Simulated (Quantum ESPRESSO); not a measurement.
# CsH (Fm-3m): modes at Γ and the response to a field, part 3 of 4

Aim: the zone-centre modes of CsH (Fm-3m).

Quantum ESPRESSO 7.5; DFT LDA, scalar-relativistic, plane waves, PseudoDojo norm-conserving pseudopotentials.

So far. Step 6 (Zone-centre analysis): The rule moves no optical mode by more than 0.1 cm⁻¹. Step 7 (Modes along a direction of q (1 0 0)): The field moves one mode, from 453 to 724 cm⁻¹; the others stay.

The database entry behind the starting cell differs from later determinations by our own check (0.1 to 0.3 % short, probably kX units), so it need not match the best structure at ambient conditions.

**9. Linear response at Γ, volume × 0.94**

It starts from a fresh copy of the ground state of step 8.

ph.in

```
phonons
&INPUTPH
  prefix = 'x'
  outdir = './tmp'
  fildyn = 's.dyn'
  tr2_ph = 1.0d-18
  epsil  = .true.
/
0.000000000000 0.000000000000 0.000000000000
```

Started as:

```sh
OMP_NUM_THREADS=1 mpirun -n 4 ph.x -nk 4 -in ph.in > ph.out
```

The program printed:

```text
[banners, grids, parts of the stress and lines that vanish by symmetry left out]
[banner, memory and clock lines left out]
Program PHONON v.7.5

     ./tmp/x.save/

     IMPORTANT: XC functional enforced from input :
     Exchange-correlation= PW
                           (   1   4   0   0   0   0   0)
     Any further DFT definition will be discarded
     Please, verify this is what you really want

     G-vector sticks info

     Reading collected, re-writing distributed wavefunctions in ./tmp/

     Number and degeneracy of irreps per q-point
       N         xq(1)         xq(2)         xq(3)   N irreps
       1   0.000000000   0.000000000   0.000000000       2
        3   3

     Calculation of q =    0.0000000   0.0000000   0.0000000

     phonons

     bravais-lattice index     =            2
     lattice parameter (alat)  =      11.2807  a.u.
     unit-cell volume          =     358.8815 (a.u.)^3
     number of atoms/cell      =            2
     number of atomic types    =            2
     kinetic-energy cut-off    =      81.0000  Ry
     charge density cut-off    =     324.0000  Ry
     convergence threshold     =      1.0E-18
     beta                      =       0.7000
     number of iterations used =            4
     Exchange-correlation= PW
                           (   1   4   0   0   0   0   0)

     celldm(1)=   11.28073  celldm(2)=    0.00000  celldm(3)=    0.00000
     celldm(4)=    0.00000  celldm(5)=    0.00000  celldm(6)=    0.00000

     crystal axes: (cart. coord. in units of alat)
               a(1) = ( -0.5000  0.0000  0.5000 )
               a(2) = (  0.0000  0.5000  0.5000 )
               a(3) = ( -0.5000  0.5000  0.0000 )

     reciprocal axes: (cart. coord. in units 2 pi/alat)
               b(1) = ( -1.0000 -1.0000  1.0000 )
               b(2) = (  1.0000  1.0000  1.0000 )
               b(3) = ( -1.0000  1.0000 -1.0000 )

     Atoms inside the unit cell:

     Cartesian axes

     site n.  atom      mass           positions (alat units)
        1  Cs    132.9055   tau(    1) = (    0.00000    0.00000    0.00000  )
        2  H       1.0080   tau(    2) = (   -0.50000    0.50000    0.50000  )

     Computing dynamical matrix for
                    q = (   0.0000000   0.0000000   0.0000000 )

     49 Sym.Ops. (with q -> -q+G )

     G cutoff = 1044.3819  (  35557 G-vectors)     FFT grid: ( 45, 45, 45)
     number of k points=    29
                       cart. coord. in units 2pi/alat
        k(    1) = (   0.0000000   0.0000000   0.0000000), wk =   0.0039062
        k(    2) = (  -0.1250000   0.1250000  -0.1250000), wk =   0.0312500
        k(    3) = (  -0.2500000   0.2500000  -0.2500000), wk =   0.0312500
        [... further k-points left out ...]

     PseudoPot. # 1 for Cs read from file:
     ./pseudo/Cs.upf
     Pseudo is Norm-conserving + core correction, Zval =  9.0
     Using radial grid of 2328 points,  8 beta functions with:
                l(1) =   0
                l(2) =   0
                l(3) =   1
                l(4) =   1
                l(5) =   2
                l(6) =   2
                l(7) =   3
                l(8) =   3

     PseudoPot. # 2 for H  read from file:
     ./pseudo/H.upf
     Pseudo is Norm-conserving, Zval =  1.0
     Using radial grid of 1180 points,  3 beta functions with:
                l(1) =   0
                l(2) =   0
                l(3) =   1

     Mode symmetry, O_h (m-3m)  point group:

     Electric field:
     Dielectric constant
     Born effective charges as d Force / d E

     Atomic displacements:
     There are    2 irreducible representations

     Representation     1      3 modes -  To be done

     Representation     2      3 modes -  To be done

     Alpha used in Ewald sum =   2.8000

     Electric Fields Calculation

      iter #   1   av.it.:   5.5
      thresh= 1.000E-02 alpha_mix =  0.700 |ddv_scf|^2 =  3.728E-08

      iter #   2   av.it.:  12.1
      thresh= 1.931E-05 alpha_mix =  0.700 |ddv_scf|^2 =  3.895E-09

      iter #   3   av.it.:  12.1
      thresh= 6.241E-06 alpha_mix =  0.700 |ddv_scf|^2 =  3.771E-11

      iter #   4   av.it.:  12.0
      thresh= 6.141E-07 alpha_mix =  0.700 |ddv_scf|^2 =  1.517E-12

      iter #   5   av.it.:  12.0
      thresh= 1.232E-07 alpha_mix =  0.700 |ddv_scf|^2 =  4.461E-15

      iter #   6   av.it.:  12.4
      thresh= 6.679E-09 alpha_mix =  0.700 |ddv_scf|^2 =  4.332E-18

      iter #   7   av.it.:  12.3
      thresh= 2.081E-10 alpha_mix =  0.700 |ddv_scf|^2 =  2.074E-19

     End of electric fields calculation

          Dielectric constant in cartesian axis

          (       3.796844428       0.000000000       0.000000000 )
          (       0.000000000       3.796844428       0.000000000 )
          (       0.000000000       0.000000000       3.796844428 )

          Effective charges (d Force / dE) in cartesian axis without acoustic sum rule applied (asr)

           atom    1  Cs    Mean Z*:        1.16552
      Ex  (        1.16552        0.00000       -0.00000 )
      Ey  (        0.00000        1.16552        0.00000 )
      Ez  (       -0.00000        0.00000        1.16552 )
           atom    2  H     Mean Z*:       -1.16630
      Ex  (       -1.16630       -0.00000       -0.00000 )
      Ey  (       -0.00000       -1.16630        0.00000 )
      Ez  (       -0.00000        0.00000       -1.16630 )

          Effective charges Sum: Mean:       -0.00078
             -0.00078        0.00000       -0.00000
             -0.00000       -0.00078        0.00000
             -0.00000        0.00000       -0.00078

          Effective charges (d Force / dE) in cartesian axis with asr applied:
           atom    1  Cs    Mean Z*:        1.16591
      E*x (        1.16591        0.00000       -0.00000 )
      E*y (        0.00000        1.16591       -0.00000 )
      E*z (       -0.00000        0.00000        1.16591 )
           atom    2  H     Mean Z*:       -1.16591
      E*x (       -1.16591       -0.00000        0.00000 )
      E*y (       -0.00000       -1.16591        0.00000 )
      E*z (        0.00000        0.00000       -1.16591 )

     Representation #   1 modes #   1   2   3

     Self-consistent Calculation

      iter #   1   av.it.:   3.0
      thresh= 1.000E-02 alpha_mix =  0.700 |ddv_scf|^2 =  3.573E-09

      iter #   2   av.it.:  12.3
      thresh= 5.977E-06 alpha_mix =  0.700 |ddv_scf|^2 =  9.281E-11

      iter #   3   av.it.:  12.7
      thresh= 9.634E-07 alpha_mix =  0.700 |ddv_scf|^2 =  7.384E-12

      iter #   4   av.it.:  12.5
      thresh= 2.717E-07 alpha_mix =  0.700 |ddv_scf|^2 =  3.625E-14

      iter #   5   av.it.:  12.6
      thresh= 1.904E-08 alpha_mix =  0.700 |ddv_scf|^2 =  2.543E-16

      iter #   6   av.it.:  12.4
      thresh= 1.595E-09 alpha_mix =  0.700 |ddv_scf|^2 =  3.618E-18

      iter #   7   av.it.:  12.5
      thresh= 1.902E-10 alpha_mix =  0.700 |ddv_scf|^2 =  4.036E-20

     End of self-consistent calculation

     Convergence has been achieved

     Representation #   2 modes #   4   5   6

     Self-consistent Calculation

      iter #   1   av.it.:   6.0
      thresh= 1.000E-02 alpha_mix =  0.700 |ddv_scf|^2 =  1.110E-07

      iter #   2   av.it.:  12.4
      thresh= 3.332E-05 alpha_mix =  0.700 |ddv_scf|^2 =  9.307E-09

      iter #   3   av.it.:  12.4
      thresh= 9.647E-06 alpha_mix =  0.700 |ddv_scf|^2 =  1.252E-10

      iter #   4   av.it.:  12.4
      thresh= 1.119E-06 alpha_mix =  0.700 |ddv_scf|^2 =  9.785E-14

      iter #   5   av.it.:  12.4
      thresh= 3.128E-08 alpha_mix =  0.700 |ddv_scf|^2 =  2.316E-15

      iter #   6   av.it.:  12.3
      thresh= 4.813E-09 alpha_mix =  0.700 |ddv_scf|^2 =  2.012E-17

      iter #   7   av.it.:  12.5
      thresh= 4.485E-10 alpha_mix =  0.700 |ddv_scf|^2 =  2.543E-19

     End of self-consistent calculation

     Convergence has been achieved

     Number of q in the star =    1
     List of q in the star:
          1   0.000000000   0.000000000   0.000000000

          Dielectric constant in cartesian axis

          (       3.796844428       0.000000000       0.000000000 )
          (       0.000000000       3.796844428       0.000000000 )
          (       0.000000000       0.000000000       3.796844428 )

          Effective charges (d Force / dE) in cartesian axis without acoustic sum rule applied (asr)

           atom    1  Cs    Mean Z*:        1.16552
      Ex  (        1.16552        0.00000       -0.00000 )
      Ey  (        0.00000        1.16552        0.00000 )
      Ez  (       -0.00000        0.00000        1.16552 )
           atom    2  H     Mean Z*:       -1.16630
      Ex  (       -1.16630       -0.00000       -0.00000 )
      Ey  (       -0.00000       -1.16630        0.00000 )
      Ez  (       -0.00000        0.00000       -1.16630 )

          Effective charges Sum: Mean:       -0.00078
             -0.00078        0.00000       -0.00000
             -0.00000       -0.00078        0.00000
             -0.00000        0.00000       -0.00078

          Effective charges (d Force / dE) in cartesian axis with asr applied:
           atom    1  Cs    Mean Z*:        1.16591
      E*x (        1.16591        0.00000       -0.00000 )
      E*y (        0.00000        1.16591       -0.00000 )
      E*z (       -0.00000        0.00000        1.16591 )
           atom    2  H     Mean Z*:       -1.16591
      E*x (       -1.16591       -0.00000        0.00000 )
      E*y (       -0.00000       -1.16591        0.00000 )
      E*z (        0.00000        0.00000       -1.16591 )

     Diagonalizing the dynamical matrix

     q = (    0.000000000   0.000000000   0.000000000 )

 **************************************************************************
     freq (    1) =       0.020940 [THz] =       0.698478 [cm-1]
     freq (    2) =       0.020940 [THz] =       0.698478 [cm-1]
     freq (    3) =       0.020940 [THz] =       0.698478 [cm-1]
     freq (    4) =      14.981380 [THz] =     499.725040 [cm-1]
     freq (    5) =      14.981380 [THz] =     499.725040 [cm-1]
     freq (    6) =      14.981380 [THz] =     499.725040 [cm-1]
 **************************************************************************

     Mode symmetry, O_h (m-3m)  point group:

     freq (   1-   3) =          0.7  [cm-1]   --> T_1u G_15  G_4- I
     freq (   4-   6) =        499.7  [cm-1]   --> T_1u G_15  G_4- I
```

Elapsed: 91 s, on 4 MPI ranks of Arm Neoverse V1, shared host.

Read from the output:

```
miss of the charge sum rule                                       : 7.80e-4 e
largest acoustic frequency at the zone centre before the sum rule : 0.7 cm⁻¹
highest optical zone-centre mode (no LO-TO term)                  : 499.7 cm⁻¹
lowest optical zone-centre mode                                   : 499.7 cm⁻¹
mean high-frequency dielectric constant                           : 3.797
largest Born charge in size (third of the trace)                  : 1.166 e
```

Born charge (rows field, columns displacement), before the sum rule (e), principal values of the symmetric part by kind of site:

```tsv
atom	atoms with these values	low	middle	high	mean
Cs1	1	1.17	1.17	1.17	1.17
H2	1	-1.17	-1.17	-1.17	-1.17
```

In full for Cs1:

```
1.17 0.00 0.00
0.00 1.17 0.00
0.00 0.00 1.17
```

High-frequency dielectric tensor:

```
3.80 0.00 0.00
0.00 3.80 0.00
0.00 0.00 3.80
```

The highest optical mode without the LO-TO term lies at 499.7 cm⁻¹.

**10. Self-consistent run for the response, volume × 0.97**

scf.in

```
&CONTROL
  calculation = 'scf'
  prefix      = 'x'
  outdir      = './tmp'
  pseudo_dir  = './pseudo'
  tprnfor     = .true.
  tstress     = .true.
/
&SYSTEM
  ibrav       = 2
  celldm(1)   = 11.39947871
  nat         = 2
  ntyp        = 2
  ecutwfc     = 81.0
  occupations = 'fixed'
  nbnd        = 7
/
&ELECTRONS
  conv_thr         = 1.0d-12
  mixing_beta      = 0.7
  electron_maxstep = 100
/
ATOMIC_SPECIES
 Cs    132.9055  Cs.upf
 H       1.0080  H.upf
ATOMIC_POSITIONS crystal
 Cs     0.000000000   0.000000000   0.000000000
 H      0.500000000   0.500000000   0.500000000
K_POINTS automatic
 8 8 8 0 0 0
```

Started as:

```sh
OMP_NUM_THREADS=1 mpirun -n 4 pw.x -nk 4 -in scf.in > scf.out
```

The program printed:

```text
[banners, grids, parts of the stress and lines that vanish by symmetry left out]
[banner, memory and clock lines left out]
Program PWSCF v.7.5

[...]
kinetic-energy cutoff     =      81.0000  Ry
     charge density cutoff     =     324.0000  Ry
     scf convergence threshold =      1.0E-12
[...]
Exchange-correlation= SLA  PW   NOGX NOGC
                           (   1   4   0   0   0   0   0)
[...]
48 Sym. Ops., with inversion, found
[...]
number of k points=    29
[...]
End of self-consistent calculation
[...]
highest occupied, lowest unoccupied level (ev):     4.5881    6.2845
!    total energy              =     -48.05650603 Ry
[...]
convergence has been achieved in  11 iterations
[...]
atom    1 type  1   force =    -0.00000000   -0.00000000    0.00000000
     atom    2 type  2   force =     0.00000000    0.00000000   -0.00000000
     Total force =     0.000000     Total SCF correction =     0.000000
[...]
total   stress  (Ry/bohr**3)                   (kbar)     P=        3.86
[...]
XML data file, charge density, pseudopotentials, collected wavefunctions
```

The job ended after 8 s (4 MPI ranks).

This step gave:

```yaml
volume_per_atom: 27.44 Å³
pressure: 0.3860 GPa
gap_on_the_k_mesh: 1.696 eV
```

**11. Zone-centre response, volume × 0.97**

It starts from a fresh copy of the ground state of step 10.

ph.in is that of step 9.

Started as:

```sh
OMP_NUM_THREADS=1 mpirun -n 4 ph.x -nk 4 -in ph.in > ph.out
```

The program printed:

```text
[banners, grids, parts of the stress and lines that vanish by symmetry left out]
[banner, memory and clock lines left out]
Program PHONON v.7.5

[...]
Exchange-correlation= PW
                           (   1   4   0   0   0   0   0)
[...]
kinetic-energy cut-off    =      81.0000  Ry
     charge density cut-off    =     324.0000  Ry
     convergence threshold     =      1.0E-18
[...]
Exchange-correlation= PW
                           (   1   4   0   0   0   0   0)
[...]
q = (   0.0000000   0.0000000   0.0000000 )
     49 Sym.Ops. (with q -> -q+G )
     G cutoff = 1066.4862  (  36325 G-vectors)     FFT grid: ( 48, 48, 48)
     number of k points=    29
[...]
Mode symmetry, O_h (m-3m)  point group:
[...]
Dielectric constant
[...]
End of electric fields calculation
          Dielectric constant in cartesian axis
          (       3.694045841       0.000000000       0.000000000 )
[...]
Ey  (        0.00000        1.15705        0.00000 )
      Ez  (        0.00000       -0.00000        1.15705 )
           atom    2  H     Mean Z*:       -1.15769
      Ex  (       -1.15769       -0.00000       -0.00000 )
      Ey  (       -0.00000       -1.15769        0.00000 )
      Ez  (       -0.00000        0.00000       -1.15769 )
          Effective charges Sum: Mean:       -0.00064
[...]
Effective charges (d Force / dE) in cartesian axis with asr applied:
           atom    1  Cs    Mean Z*:        1.15737
[...]
atom    2  H     Mean Z*:       -1.15737
[...]
q = (    0.000000000   0.000000000   0.000000000 )
[...]
freq (    1) =       0.017147 [THz] =       0.571965 [cm-1]
     freq (    2) =       0.017147 [THz] =       0.571965 [cm-1]
     freq (    3) =       0.017147 [THz] =       0.571965 [cm-1]
     freq (    4) =      14.267975 [THz] =     475.928403 [cm-1]
     freq (    5) =      14.267975 [THz] =     475.928403 [cm-1]
     freq (    6) =      14.267975 [THz] =     475.928403 [cm-1]
[...]
Mode symmetry, O_h (m-3m)  point group:
     freq (   1-   3) =          0.6  [cm-1]   --> T_1u G_15  G_4- I
     freq (   4-   6) =        475.9  [cm-1]   --> T_1u G_15  G_4- I
```

Elapsed: 95 s, on 4 MPI ranks; 6.3 min of CPU time.

This step gave:

| Property | Result |
| --- | --- |
| miss of the charge sum rule | 6.40e-4 e |
| largest acoustic frequency at the zone centre before the sum rule | 0.57 cm⁻¹ |
| highest optical zone-centre mode (no LO-TO term) | 475.9 cm⁻¹ |
| lowest optical zone-centre mode | 475.9 cm⁻¹ |
| mean high-frequency dielectric constant | 3.694 |
| largest Born charge in size (third of the trace) | 1.158 e |

Born charge (rows field, columns displacement), before the sum rule (e), principal values of the symmetric part by kind of site:

```tsv
atom	atoms with these values	low	middle	high	mean
Cs1	1	1.16	1.16	1.16	1.16
H2	1	-1.16	-1.16	-1.16	-1.16
```

In full for H2:

```
-1.16  0.00  0.00
 0.00 -1.16  0.00
 0.00  0.00 -1.16
```

The highest optical mode without the LO-TO term lies at 475.9 cm⁻¹, -23.8 from the run before.

**12. Ground state, volume × 1.03**

scf.in: that of step 10 with these lines changed.

```diff
@@ -10,3 +10,3 @@
   ibrav       = 2
-  celldm(1)   = 11.39947871
+  celldm(1)   = 11.62983328
   nat         = 2
```

Started as:

```sh
OMP_NUM_THREADS=1 mpirun -n 4 pw.x -nk 4 -in scf.in > scf.out
```

The program printed:

```text
[banners, grids, parts of the stress and lines that vanish by symmetry left out]
[banner, memory and clock lines left out]
Program PWSCF v.7.5

[...]
kinetic-energy cutoff     =      81.0000  Ry
     charge density cutoff     =     324.0000  Ry
     scf convergence threshold =      1.0E-12
[...]
Exchange-correlation= SLA  PW   NOGX NOGC
                           (   1   4   0   0   0   0   0)
[...]
48 Sym. Ops., with inversion, found
[...]
number of k points=    29
[...]
End of self-consistent calculation
[...]
highest occupied, lowest unoccupied level (ev):     4.0226    5.8242
!    total energy              =     -48.05652146 Ry
[...]
convergence has been achieved in  11 iterations
[...]
atom    1 type  1   force =    -0.00000000   -0.00000000    0.00000000
     atom    2 type  2   force =     0.00000000    0.00000000   -0.00000000
     Total force =     0.000000     Total SCF correction =     0.000000
[...]
total   stress  (Ry/bohr**3)                   (kbar)     P=       -3.35
[...]
XML data file, charge density, pseudopotentials, collected wavefunctions
```

Run time: 8.2 s. Hardware: 4 MPI ranks.

This step gave:

* volume per atom: 29.14 Å³
* pressure: -0.335 GPa
* gap on the k-mesh: 1.802 eV

**13. Zone-centre response, volume × 1.03**

It starts from a fresh copy of the ground state of step 12.

ph.in is that of step 11.

Started as:

```sh
OMP_NUM_THREADS=1 mpirun -n 4 ph.x -nk 4 -in ph.in > ph.out
```

The program printed:

```text
[banners, grids, parts of the stress and lines that vanish by symmetry left out]
[banner, memory and clock lines left out]
Program PHONON v.7.5

[...]
Exchange-correlation= PW
                           (   1   4   0   0   0   0   0)
[...]
kinetic-energy cut-off    =      81.0000  Ry
     charge density cut-off    =     324.0000  Ry
     convergence threshold     =      1.0E-18
[...]
Exchange-correlation= PW
                           (   1   4   0   0   0   0   0)
[...]
q = (   0.0000000   0.0000000   0.0000000 )
     49 Sym.Ops. (with q -> -q+G )
     G cutoff = 1110.0237  (  38781 G-vectors)     FFT grid: ( 48, 48, 48)
     number of k points=    29
[...]
Mode symmetry, O_h (m-3m)  point group:
[...]
Dielectric constant
[...]
End of electric fields calculation
          Dielectric constant in cartesian axis
          (       3.522381659      -0.000000000      -0.000000000 )
[...]
Ey  (        0.00000        1.14377        0.00000 )
      Ez  (        0.00000       -0.00000        1.14377 )
           atom    2  H     Mean Z*:       -1.14421
      Ex  (       -1.14421       -0.00000        0.00000 )
      Ey  (       -0.00000       -1.14421        0.00000 )
      Ez  (        0.00000        0.00000       -1.14421 )
          Effective charges Sum: Mean:       -0.00045
[...]
Effective charges (d Force / dE) in cartesian axis with asr applied:
           atom    1  Cs    Mean Z*:        1.14399
[...]
atom    2  H     Mean Z*:       -1.14399
[...]
q = (    0.000000000   0.000000000   0.000000000 )
[...]
freq (    1) =       0.016910 [THz] =       0.564045 [cm-1]
     freq (    2) =       0.016910 [THz] =       0.564045 [cm-1]
     freq (    3) =       0.016910 [THz] =       0.564045 [cm-1]
     freq (    4) =      12.905631 [THz] =     430.485501 [cm-1]
     freq (    5) =      12.905631 [THz] =     430.485501 [cm-1]
     freq (    6) =      12.905631 [THz] =     430.485501 [cm-1]
[...]
Mode symmetry, O_h (m-3m)  point group:
     freq (   1-   3) =          0.6  [cm-1]   --> T_1u G_15  G_4- I
     freq (   4-   6) =        430.5  [cm-1]   --> T_1u G_15  G_4- I
```

The job ended after 94 s (4 MPI ranks).

This step gave:

```yaml
miss_of_the_charge_sum_rule: 4.40e-4 e
largest_acoustic_frequency_at_the_zone_centre_before_the_sum_rule: 0.56 cm⁻¹
highest_optical_zone_centre_mode_no_lo_to_term: 430.5 cm⁻¹
lowest_optical_zone_centre_mode: 430.5 cm⁻¹
mean_high_frequency_dielectric_constant: 3.522
largest_born_charge_in_size_third_of_the_trace: 1.144 e
```

Born charge (rows field, columns displacement), before the sum rule (e), principal values of the symmetric part by kind of site:

```tsv
atom	atoms with these values	low	middle	high	mean
Cs1	1	1.14	1.14	1.14	1.14
H2	1	-1.14	-1.14	-1.14	-1.14
```

In full for Cs1:

```
1.14 0.00 0.00
0.00 1.14 0.00
0.00 0.00 1.14
```

The highest optical mode without the LO-TO term lies at 430.5 cm⁻¹, -45.4 from the run before.

(Part 3 of 4 ends here.)

[Host names and launcher messages were left out of these logs when they were recorded.]

[Logs are printed without paths, hosts, clocks, repeated set-up lines and the standing remarks that a program may print on its own settings, such as how far it seeks lower states.]

[Hosts, paths, dates, database ids (printed as entryN), source tags and the programs' standing remarks are cut or masked in the printed files.]
